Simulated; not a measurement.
# ZrSeS monolayer, Janus: heat capacity C_V against temperature, fitted and tested on a withheld row

System: ZrSeS monolayer, Janus, 1 Zr, 1 S and 1 Se in the cell. Cell as run: a = 3.656, b = 3.656, c = 30.000 Å, angles 90.0, 90.0, 120.0°, 3 atoms. From the study “ZrSeS monolayer, Janus: phonons and vibrational spectra”.

Method: DFT LDA, scalar-relativistic, plane waves, PAW. Settings shared by all rows: cutoff 420 eV, 12×12×1 k-mesh, 3×3×1 q-mesh, fixed occupations. Values taken over the cell's volume include its vacuum. The program's warnings: phonon interpolation lacks quadrupole term. Without the field, the optical modes at Γ span 121 to 324 cm⁻¹. In a sheet or slab the interpolated bending branch near Γ is rough, since the rotational sum rule isn't imposed. The starting cell was built on a prototype and not taken from a measurement. These are harmonic frequencies at zero temperature: anharmonic shifts, linewidths and thermal expansion are left out.

Harmonic thermodynamic functions per atom, from the density of states. Interpolated from a 3×3×1 q mesh.

Results; the value marked ? is withheld:

```tsv
temperature (K)	heat capacity C_V (J/mol-atom/K)
0	0.00
100	14.57
200	21.19
300	23.12
400	23.88
500	24.24
600	24.45
700	24.57
800	24.65
900	24.71
1000	?
```

Q: Choose a law, fit it, and give the withheld heat capacity C_V (temperature = 1000 K).

**Law.** At high temperature the harmonic heat capacity approaches 3R as C_V = 3R (1 − Θ²/20T² + b/T⁴), a parabola in 1/T², with Θ the second-moment Debye temperature. Only rows above 0.85 × 3R are used. In symbols, C_V = c0 + c1 w + c2 w², w = 10⁴/T², with heat capacity C_V in J/mol-atom/K.

**Fit.** Least squares on 7 rows gives c0 = 24.9197, c1 = -17.2848 and c2 = 9.8157.

```tsv
temperature (K)	w	computed	fit	computed − fit
300	0.11111	23.12	23.120	0.000
400	0.0625	23.88	23.878	0.002
500	0.04	24.24	24.244	-0.004
600	0.027778	24.45	24.447	0.003
700	0.020408	24.57	24.571	-0.001
800	0.015625	24.65	24.652	-0.002
900	0.012346	24.71	24.708	0.002
```

The intercept, 24.92, stands against 3R = 24.94 J/(mol K). From the linear term, Θ = √(−20 × 10⁴ c1 / c0) = 372 K.

**Prediction.** At temperature = 1000 K, w = 0.01, so the law predicts 24.748 J/mol-atom/K. The computed value is 24.75 J/mol-atom/K, within one unit of its last digit of the prediction. The row lies beyond the fitted rows, so this is an extrapolation. The miss is of the size of the rounding of the printed values.

The run (DFPT phonons, LDA, ZrSeS, 3 atoms, k-mesh 12×12×1, cutoff 420 eV, q-mesh 3×3×1) took 3.3 min on 8 threads of Arm Neoverse V1, shared host.

[Logs are printed without paths, hosts, clocks, repeated set-up lines and the standing remarks that a program may print on its own settings, such as how far it seeks lower states.]

[Hosts, paths, dates, database ids (printed as entryN), source tags and the programs' standing remarks are cut or masked in the printed files.]
